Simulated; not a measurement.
# Calculated records

### Random alloy of the monoclinic HfO2 with Si on Hf sites line, x = 0.1562 (96 atoms): from LDA to hybrid functionals

The cell holds 96 atoms: 27 Hf, 5 Si and 64 O. Cell: a = 10.168 Å, b = 10.267 Å, c = 10.524 Å, α = 90.0°, β = 99.6°, γ = 90.0°. It derives from HfO2 (monoclinic HfO2 with Si on Hf sites) and SiO2, repeated 2×2×2. monoclinic HfO2 with Si on Hf sites: 96 atoms, 5 of 32 Hf sites given to Si at random, cell and internal coordinates interpolated linearly between the end members (Vegard's rule); not relaxed, displaced by a Gaussian of 0.02 A. Lattice constants are starting values near those of PBE.

| Quantity | Value |
| --- | --- |
| method | Kohn-Sham DFT, PBE, PAW (set soft_2), plane waves (and 4 further levels or steps) |
| program | unnamed code |
| settings of one run | cutoff 420 eV, 1×1×1 k-mesh, fixed occupations, threads 4, repeats 1×1×1, PAW set soft 2 |
| cost | 6 runs, 7.8 min in all on 4 threads of INTEL XEON PLATINUM 8581C at 2.10GHz (Emerald Rapids), shared host (the runs of this entry) |
| notes | One k-point samples the zone, so gaps and level spacings can miss the band edges. The geometry was built by rule, was displaced at random and isn’t relaxed at this level: its force components are 0.89 eV/Å r.m.s. The host structure and its lattice constant were typed by rule, without a check against the phase diagram. Only the Γ point is sampled, in a cell whose shortest periodic width is 10 Å. No spin–orbit coupling is included, so levels derived from the heavy atoms are approximate. |
| free energy per atom | -4834.4943 eV/atom |
| density | 9.173 g/cm³ |
| pressure | 3.319 GPa |
| r.m.s. force component | 0.8943 eV/Å |
| spacing of highest filled and lowest empty level | 2.135 eV |
| wall time of the 6 DFT runs | 7.8 min |

In order of size, the gap is 2.06 eV (LDA), 2.11 eV (PBEsol), 2.14 eV (PBE), 2.65 eV (r2SCAN) and 3.54 eV (HSE06). Among the changes of functional, dispersion, potentials or spin set against this reference, functional HSE06 moves the forces most, by 115 meV/Å r.m.s. (13 %).

[Hosts, paths, dates, database ids (printed as entryN), source tags and the programs' standing remarks are cut or masked in the printed files.]
